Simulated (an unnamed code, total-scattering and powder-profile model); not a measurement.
**A powder scan of Al3AgP**

Simulated profile: kinematic lines, pseudo-Voigt shape with a Gaussian part from the instrument and a Lorentzian part 0.9λ/(D cos θ) + 4ε tan θ from the sample; no absorption or asymmetry.

Set-up: Cu Kα1+Kα2 X-rays, λ = 1.5406 Å (Kα1); 5° to 80° in steps of 0.013°; instrument width H² = U tan²θ + V tan θ + W with U = 0.0153, V = -0.00615, W = 0.00906 deg²; strongest peak 30000 counts, Poisson noise, background 2 % of it at low angle. The phase is pure Al3AgP. The structure is made up (other elements in a known structure type) and was relaxed with DFT (PBEsol) in that symmetry; it need not be stable. Peaks picked from the smoothed scan:

```
2θ (°)  height  FWHM (°)
19.051    24.9     0.172
27.066   100.0     0.193
33.304    68.7     0.210
38.641    58.5     0.232
43.420     9.6     0.251
47.802    28.6     0.266
55.784    29.8     0.298
59.501     3.5     0.320
63.070     9.6     0.335
66.532    16.0     0.348
69.909     8.0     0.366
73.189     1.2     0.389
76.456     9.0     0.399
```

Picked widths are read at half the prominence, so those of peaks with close neighbours or at the end of the range are artefacts. Each line has a Kα2 partner, which isn't picked apart here.

Q: What cell do the peaks give, and how far can it be trusted?

On cubic axes (1/d² = (h² + k² + l²)/a²) the peaks free of neighbours at other d are 19.051° = 100, 27.066° = 110, 33.304° = 111, 38.641° = 200, 43.420° = 210, 47.802° = 211, 55.784° = 220, 59.501° = 221+300, 63.070° = 310, 66.532° = 311, 69.909° = 222, 73.189° = 320, 76.456° = 321. Least squares on the picked positions gives a = 4.6575 Å, r.m.s. 0.0101° in 2θ. Where Kα1 and Kα2 aren't resolved the maximum lies above the Kα1 position, which biases the cell low.

The simulation used a = 4.6582 Å in Pm-3m, with crystallites of 100 nm and microstrain 0.0005; 13 lines above 0.2 % of the strongest lie in the range and 13 maxima were picked. The fitted edges miss the true ones by up to 0.0008 Å.

In the true structure no condition holds for general hkl: the lattice is primitive. The space group sets no further condition on zones or rows. Absences alone leave P23, Pm-3, P432, P-43m and Pm-3m; intensities must choose among them.

Run time: 5 s on 4 threads of Arm Neoverse V1, shared host (unnamed code, cell relaxation, PBEsol, Al3AgP, 5 atoms, k-mesh 6×6×6, cutoff 420 eV).

[Logs are printed without paths, hosts, clocks, repeated set-up lines and the standing remarks that a program may print on its own settings, such as how far it seeks lower states.]

[A formula made up here can match a known compound.]
